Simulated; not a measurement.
# ScAgSeS (built on the sites of a database entry of ScAgSe2): phonon inputs changed

Which inputs matter for the phonons of ScAgSeS (built on the sites of a database entry of ScAgSe2), and which break the run?

Main program and level: unnamed code; DFT LDA, scalar-relativistic, plane waves, PAW.

The structure was built from a prototype and need not be the compound's stable phase.

## 1. Starting point

The structure is trigonal, space group P3m1 (No. 156). Conventional cell: a = 3.720 Å, b = 3.720 Å, c = 6.295 Å, α = 90.00°, β = 90.00°, γ = 120.00°. Nearest to Sc lie 3 S at 2.57 Å and 3 Se at 2.66 Å. Nearest to Ag lie 3 S at 2.69 Å and 3 Se at 2.74 Å. Se has 3 Sc at 2.66 Å and 3 Ag at 2.74 Å nearest. Nearest to S lie 3 Sc at 2.57 Å and 3 Ag at 2.69 Å. Farther neighbours and most contacts between anions are not listed.

## 2. Zone-centre response

The cell comes from relaxations at this level that are not shown. The zone centre comes first: it holds the modes that light can see, as far as symmetry allows. The response to a homogeneous field gives the Born charges and the dielectric tensor.

input.yaml reads:

```yaml
crystal:
  lattice:
    - [3.7201870364, 2.7875e-06, 0.0]
    - [-1.8600959323, 3.2217750866, 0.0]
    - [0.0, 0.0, 6.2952008235]
  atoms:
    - { symbol: Sc, position: [0.0, 0.0, -0.0119218125] }
    - { symbol: Ag, position: [0.0, 0.0, 0.5090064319] }
    - { symbol: Se, position: [0.3333333333, 0.6666666667, 0.2378053191] }
    - { symbol: S, position: [0.6666666667, 0.3333333333, 0.7651100615] }
kpoints:
  mp_grid: { grid: [9, 9, 6] }
hamiltonian:
  xc: lda
scf:
  occupations: { method: fixed }
output:
  eigenvalues: true
phonons:
  method: dfpt
  dielectric: true
  rigid_motions: translations
```

On the command line:

```bash
$ dft run input.yaml --threads 8 --pin off --max-ram 14336MiB --backend cpu --events-out ev --progress --plain --runs-dir out
```

Numbers of over 12 decimals in the logs are rounded to 6 here.

What it wrote:

```text
Engine: dft, aarch64-unknown-linux-gnu
Pseudopotentials: kind: paw
Pseudopotential: Sc, paw, valence charge 11, recommended cutoff 420 eV (normal), Sc.paw
Pseudopotential: Ag, paw, valence charge 19, recommended cutoff 420 eV (normal), Ag.paw
Pseudopotential: Se, paw, valence charge 16, recommended cutoff 420 eV (normal), Se.paw
Pseudopotential: S, paw, valence charge 6, recommended cutoff 420 eV (normal), S.paw
Functional definition: SPW92
  exchange = slater_x
  correlation = pw_c
Crystal: 4 atoms, lattice volume = 75.452 Å³
Basis set: ecut = 420 eV, 1473 PW (Γ), exchange–correlation on 50×50×90 points (8 copies of the dense FFT grid, shifted against one another)
Bands: 32, of which v1, the nominal top of the filled ones, is band 26 counted from 1 (25 counted from 0)
Symmetry: 6 space group operations
k-points: 140 of 486 (irreducible under 2 space group operations, time reversal used)
Non-local potential: Sc, projectors of the file, l = 0: 3, l = 1: 2, l = 2: 3, l = 3: 1
Non-local potential: Ag, projectors of the file, l = 0: 3, l = 1: 2, l = 2: 2, l = 3: 1
Non-local potential: Se, projectors of the file, l = 0: 2, l = 1: 2, l = 2: 3, l = 3: 1
Non-local potential: S, projectors of the file, l = 0: 2, l = 1: 2, l = 2: 2
PAW form: soft (Blöchl's): semilocal exchange-correlation on the pseudo side does not see the compensation charge
PAW frozen core: Sc, regenerated for the run's functional, and the local potential with it (the file was generated under x = pbe(κ = 0.804, μ = 0.219515), c = pbe(β = 0.066725))
PAW frozen core: Ag, regenerated for the run's functional, and the local potential with it (the file was generated under x = pbe(κ = 0.804, μ = 0.219515), c = pbe(β = 0.066725))
PAW frozen core: Se, regenerated for the run's functional, and the local potential with it (the file was generated under x = pbe(κ = 0.804, μ = 0.219515), c = pbe(β = 0.066725))
PAW frozen core: S, regenerated for the run's functional, and the local potential with it (the file was generated under x = pbe(κ = 0.804, μ = 0.219515), c = pbe(β = 0.066725))
PAW one-centre angular grid: Sc, 590 points (default); XC on 64 Gauss nodes
PAW one-centre angular grid: Ag, 590 points (default); XC on 64 Gauss nodes
PAW one-centre angular grid: Se, 590 points (default); XC on 64 Gauss nodes
PAW one-centre angular grid: S, 110 points (default); XC on 64 Gauss nodes
Initial density: superposition of atomic densities (neutral atoms: chi_scale 0, normalization atom), corrected by the library's trained network
Initial wavefunctions: pseudopotential atomic-orbital guess
Functional: x = slater, c = lda
SCF iter   1: F=—  HF=-15804.693851 eV  |F-HF|=—  |Δ(HF+E_count)|=         —  Δρ=7.66e-3  dr2=3.77e-2  ethr=1.77e-3  ⟨swp⟩=4.0  Hψ=13954  notcnv=0  defer=171
preconditioner: auto → Resta (q_TF=auto, 2.564 Å⁻¹)  ε∞=8.8  [insulator: Δε(μ)=0.343 eV  Ē_g=7.805 eV  n_scr=22 (ndim 8)  ℏωp=21.8 eV  f_vac=0.004  ε∞_Penn≈8.8]
SCF iter   2: F=—  HF=-15804.685747 eV  |F-HF|=—  |Δ(HF+E_count)|=   8.10e-3  Δρ=3.41e-3  dr2=6.71e-3  ethr=7.24e-5  ⟨swp⟩=2.0  Hψ=7221  notcnv=0  defer=560
SCF iter   3: F=—  HF=-15804.684304 eV  |F-HF|=—  |Δ(HF+E_count)|=   1.44e-3  Δρ=1.42e-3  dr2=1.21e-3  ethr=1.29e-5  ⟨swp⟩=2.0  Hψ=5216  notcnv=0  defer=560
SCF iter   4: F=—  HF=-15804.684032 eV  |F-HF|=—  |Δ(HF+E_count)|=   2.72e-4  Δρ=2.72e-4  dr2=6.53e-5  ethr=2.33e-6  ⟨swp⟩=2.0  Hψ=6100  notcnv=0  defer=560
SCF iter   5: F=—  HF=-15804.684028 eV  |F-HF|=—  |Δ(HF+E_count)|=   4.09e-6  Δρ=8.53e-5  dr2=6.05e-6  ethr=1.26e-7  ⟨swp⟩=2.6  Hψ=6922  notcnv=0  defer=170
SCF iter   6: F=—  HF=-15804.684024 eV  |F-HF|=—  |Δ(HF+E_count)|=   4.27e-6  Δρ=3.06e-5  dr2=8.32e-7  ethr=1.16e-8  ⟨swp⟩=2.2  Hψ=6420  notcnv=0  defer=170
SCF iter   7: F=—  HF=-15804.684037 eV  |F-HF|=—  |Δ(HF+E_count)|=   1.34e-5  Δρ=7.68e-6  dr2=6.68e-8  ethr=1.60e-9  ⟨swp⟩=2.0  Hψ=7250  notcnv=0  defer=170
SCF iter   8: F=—  HF=-15804.684037 eV  |F-HF|=—  |Δ(HF+E_count)|=   1.19e-8  Δρ=3.53e-6  dr2=8.88e-9  ethr=1.29e-10  ⟨swp⟩=2.0  Hψ=7250  notcnv=0  defer=170
SCF iter   9: F=—  HF=-15804.684037 eV  |F-HF|=—  |Δ(HF+E_count)|=  7.13e-10  Δρ=8.83e-7  dr2=7.65e-10  ethr=1.71e-11  ⟨swp⟩=2.0  Hψ=7250  notcnv=0  defer=170
SCF iter  10: F=-15804.684037 eV  HF=-15804.684037 eV  |F-HF|=1.82e-11  |Δ(HF+E_count)|=  3.64e-11  Δρ=1.80e-7  dr2=3.90e-11  ethr=1.00e-12  ⟨swp⟩=10.9  Hψ=21964  notcnv=0
SCF 1 converged in 10 iterations: F = -15804.684037 eV  dr2 = 3.90e-11
  greatest PAW one-centre occupation: 1.002 electrons in one spin orbital (limit 2), on the Ag atom at site 1 (counted from 0), in its partial waves of l = 0
NSCF: frozen V_eff on 4 k-points
DFPT response loops at Γ: preconditioner auto → Resta (q_TF=auto, 2.564 Å⁻¹)  ε∞=12.6 (no band partly filled); β = 1.00, the filter's whole step (`scf.mixing.beta` (0.50) is not read by the response loops at its default; to damp them type it under 1.00, their step now; it binds the ground state too); Broyden in place of MSR1
── the response to a field inside a basis, on 14×14×8 k-points: an SCF that follows is theirs, and a resumed run solves both again ──
Bands: 27, of which v1, the nominal top of the filled ones, is band 26 counted from 1 (25 counted from 0)
k-points: 420 of 1568 (irreducible under 2 space group operations, time reversal used)
Initial density: handed on by an earlier stage of this run
Initial wavefunctions: pseudopotential atomic-orbital guess (no wavefunctions were taken with the density)
Eigensolver: Dense (420 Hₖ)
SCF iter   1: F=—  HF=-15804.670755 eV  |F-HF|=—  |Δ(HF+E_count)|=         —  Δρ=1.92e-4  dr2=6.70e-6  ethr=1.00e-1
preconditioner: auto → Resta (q_TF=auto, 2.564 Å⁻¹)  ε∞=13.4  [insulator: Δε(μ)=0.376 eV  Ē_g=6.196 eV  n_scr=22 (ndim 8)  ℏωp=21.8 eV  f_vac=0.003  ε∞_Penn≈13.4]
SCF iter   2: F=—  HF=-15804.670756 eV  |F-HF|=—  |Δ(HF+E_count)|=   2.32e-7  Δρ=1.06e-4  dr2=1.90e-6  ethr=1.29e-8
SCF iter   3: F=—  HF=-15804.670756 eV  |F-HF|=—  |Δ(HF+E_count)|=   6.18e-7  Δρ=3.26e-5  dr2=2.73e-7  ethr=3.65e-9
SCF iter   4: F=-15804.670756 eV  HF=-15804.670756 eV  |F-HF|=8.95e-10  |Δ(HF+E_count)|=   1.72e-8  Δρ=4.69e-6  dr2=1.63e-8  ethr=5.24e-10
SCF 1 converged in 4 iterations: F = -15804.670756 eV  dr2 = 1.63e-8
DFPT response loops at Γ: mixed as the last ones told, above
WARN: field response: ε∞ stands inside a basis, on 14×14×8 points; the force constants stand on the 9×9×6 k-mesh, whose period is 11.42 times the interband length at k = (0.0000, 0.0000, -0.5000), direct gap 1.345 eV, under 14: take them and everything formed from them as unconverged, and compare with a denser kpoints.mp_grid
SCF converged after 10 iterations
Free energy (F): -15804.684037 eV
Harris-Foulkes:  -15804.684037 eV  (|F-HF|=1.82e-11)
Internal energy: -15804.684037 eV  (E = F + TS)
E sigma→0 (E₀):  -15804.684037 eV
Fermi energy:    11.462285 eV
--- Per-component energies (eV) ---
  E_band       = -788.110621
  E_kinetic    = 1020.927964
  E_local      = -6207.513652  (includes V_loc(G=0)·N_el)
  E_nonlocal   = -386.937914
  E_hartree    = 2831.067641
  E_xc         = -489.647617
  E_vxc        = -553.304688  (∫ρ·V_xc dr)
  E_paw        = -7076.984835  (= ΣΔE_a)
  E_vpaw       = -323.417275  (= ΣTr[D̂ρ^β])
  E_aug_tail   = -0.000339  (compensation charges beyond the density's cutoff)
  E_ewald      = -5498.995576
  E_core_change = 3.400290  (= ΣΔE_core)
  E_smearing   = -0.000000  (= −TS)
  E_closure    = -0.000000  (closes the sum)
  Σ components = -15804.684037   (vs F -15804.684037, Δ=0.00e0)
--- Band table (eV; the first three rows and the last of 140) ---
  k-point 0: bands = [... 22 lower, 9.4630, 10.0781, 10.5623, 10.5623, 13.0224, 13.0224, 13.4667, 13.9408, ... 2 higher]
  k-point 1: bands = [... 22 lower, 9.2257, 9.5895, 10.8363, 10.8363, 12.9763, 12.9763, 13.3889, 14.3562, ... 2 higher]
  k-point 2: bands = [... 22 lower, 8.8845, 8.8845, 11.2643, 11.2643, 12.8711, 12.8711, 13.0933, 15.1885, ... 2 higher]
  k-point 139: bands = [... 22 lower, 8.5322, 8.8525, 10.0007, 10.0907, 12.8360, 13.1607, 14.0787, 14.6771, ... 2 higher]
--- Phonons (Γ-DFPT): 8 representative perturbations + reference, on 140 of 486 k-points (Σ response iterations 26) ---
  k mesh reduced under 2 symmetry operations, with k and −k counted as one. Each operation leaves every solved perturbation unchanged. A smaller set is not considered because the run solves the response to a homogeneous field
  ASR residual: 3.416e-5 → 0.000e0 eV/Å²; symmetrization residual: 2.469e-4 eV/Å²
  ASR residual per site (eV/Å²): 3.42e-5 9.73e-6 3.14e-5 1.67e-5
  Γ frequencies (cm⁻¹): 0.00 0.00 0.00 61.87 61.87 126.77 162.17 162.17 219.01 219.01 235.05 299.51
  ε∞ (high-frequency dielectric tensor):
       14.279134     0.000000    -0.000000
        0.000000    14.279134    -0.000000
       -0.000000     0.000000    15.082914
  ε⁰ (static dielectric tensor: ions relaxed, cell fixed):
       31.144828     0.000000    -0.000000
        0.000000    31.144828    -0.000000
       -0.000000    -0.000000    21.792447
  ε⁰ − ε∞ (ionic part):
       16.865694     0.000000    -0.000000
        0.000000    16.865694    -0.000000
       -0.000000    -0.000000     6.709533
  softest optical mode at Γ: 61.87 cm⁻¹; the repairs (sum rule, projections) moved no ω² at Γ by more than (5.03 cm⁻¹)²
  Born effective charges Z* (e; rows j = field, columns β = displacement):
    site 0:
         4.70861    0.00000   -0.00000
         0.00000    4.70861   -0.00000
        -0.00000   -0.00000    3.57997
    site 1:
         1.60254    0.00000   -0.00000
         0.00000    1.60254   -0.00000
        -0.00000   -0.00000    1.46133
    site 2:
        -3.03180   -0.00000    0.00000
        -0.00000   -3.03180    0.00000
         0.00000    0.00000   -2.38950
    site 3:
        -3.27934   -0.00000    0.00000
        -0.00000   -3.27934    0.00000
         0.00000    0.00000   -2.65181
  Z* charge neutrality: 3.336e-3 e pre-enforcement
  solved inside a basis spanned on kpoints, on 14×14×8 k-points, its susceptibility summed on 18×18×10: ε∞ is read to err by 5.4e-2, Z* by 2.4e-2 e (field_mesh: kpoints solves on kpoints); Z* is corrected for what the basis lacks
  optical modes at Γ without the LO–TO term, one row a degenerate level:
      ω (cm⁻¹)  modes    IR ((D/Å)²/amu)
         61.87      2             0.6329
        126.77      1             1.6203
        162.17      2             6.3551
        219.01      2            37.7145
        235.05      1             0.1689
        299.51      1            11.9731
  optical modes at Γ + LO–TO along q̂ = [1.0000, 0.0000, 0.0000]:
      ω (cm⁻¹)  modes    IR ((D/Å)²/amu)
         61.87      1             0.3164
         64.20      1             0.0691
        126.77      1             1.6203
        162.17      1             3.1776
        168.75      1             0.3540
        219.01      1            18.8572
        235.05      1             0.1689
        299.51      1            11.9731
        299.57      1            21.9282
  optical modes at Γ + LO–TO along q̂ = [0.0000, 1.0000, 0.0000]:
      ω (cm⁻¹)  modes    IR ((D/Å)²/amu)
         61.87      1             0.3164
         64.20      1             0.0691
        126.77      1             1.6203
        162.17      1             3.1776
        168.75      1             0.3540
        219.01      1            18.8572
        235.05      1             0.1689
        299.51      1            11.9731
        299.57      1            21.9282
  optical modes at Γ + LO–TO along q̂ = [0.0000, 0.0000, 1.0000]:
      ω (cm⁻¹)  modes    IR ((D/Å)²/amu)
         61.87      2             0.6329
        135.52      1             0.9181
        162.17      2             6.3551
        219.01      2            37.7145
        235.48      1             0.0676
        336.16      1            12.7765
```

Run time: 95 s. Hardware: 8 threads of Arm Neoverse V2, shared host; peak memory 2.9 GiB.

This step gave:

```
gap on the k-mesh                                       : 0.3808 eV
volume per atom                                         : 18.86 Å³
sum-rule residual before enforcement                    : 3.42e-5 eV/Å²
miss of the charge sum rule                             : 0.003336 e
estimated error of the dielectric tensor                : 0.05387
estimated error of the Born charges                     : 0.02435 e
point group                                             : 3m
highest optical mode at the zone centre (no LO-TO term) : 299.5 cm⁻¹
lowest optical zone-centre mode                         : 61.87 cm⁻¹
mean high-frequency dielectric constant                 : 14.55
largest Born charge (third of the trace)                : 4.332 e
mean static dielectric constant                         : 28.03
top of the zone-centre spectrum with the field          : 336.2 cm⁻¹
```

Without the LO-TO term. Patterns of degenerate modes are one choice out of their space. Modes at Γ, with each element's share of the kinetic energy:

```csv
mode,frequency (cm⁻¹),symmetry,Sc %,Ag %,Se %,S %
1,0.0,acoustic,17,41,30,12
2,0.0,acoustic,17,41,30,12
3,0.0,acoustic,17,41,30,12
4,61.9,E,18,58,15,8
5,61.9,E,18,58,15,8
6,126.8,A1,5,58,29,8
7,162.2,E,26,1,55,19
8,162.2,E,26,1,55,19
9,219.0,E,39,0,0,61
10,219.0,E,39,0,0,61
11,235.1,A1,18,1,40,41
12,299.5,A1,60,1,1,39
```

Displacements in mode 5 (61.9 cm⁻¹), the largest set to 1:
```
Sc1  0.00 -0.87  0.00
Ag2  0.00  1.00  0.00
Se3  0.00 -0.59  0.00
S4   0.00 -0.69  0.00
```

Displacements in mode 12 (299.5 cm⁻¹), the largest set to 1:
```
Sc1  0.00  0.00  1.00
Ag2  0.00  0.00 -0.06
Se3  0.00  0.00 -0.10
S4   0.00  0.00 -0.95
```

Before it was imposed, the acoustic sum rule was missed by 3.4e-5 eV/Å² and the charge sum rule by 0.0033 e. Small misses are needed for a sound result but don't prove that mesh and cutoff are converged. The lowest optical mode is real, 61.9 cm⁻¹.

The log warns of the k mesh: “the force constants stand on the 9×9×6 k-mesh, whose period is 11.42 times the interband length at k = (0.0000, 0.0000, -0.5000), direct gap 1.345 eV, under 14: take them and everything formed from them as unconverged”.

[end of part 1 of 2]

[Logs are printed without paths, hosts, clocks, repeated set-up lines and the standing remarks that a program may print on its own settings, such as how far it seeks lower states.]

[Hosts, paths, dates, database ids (printed as entryN), source tags and the programs' standing remarks are cut or masked in the printed files.]
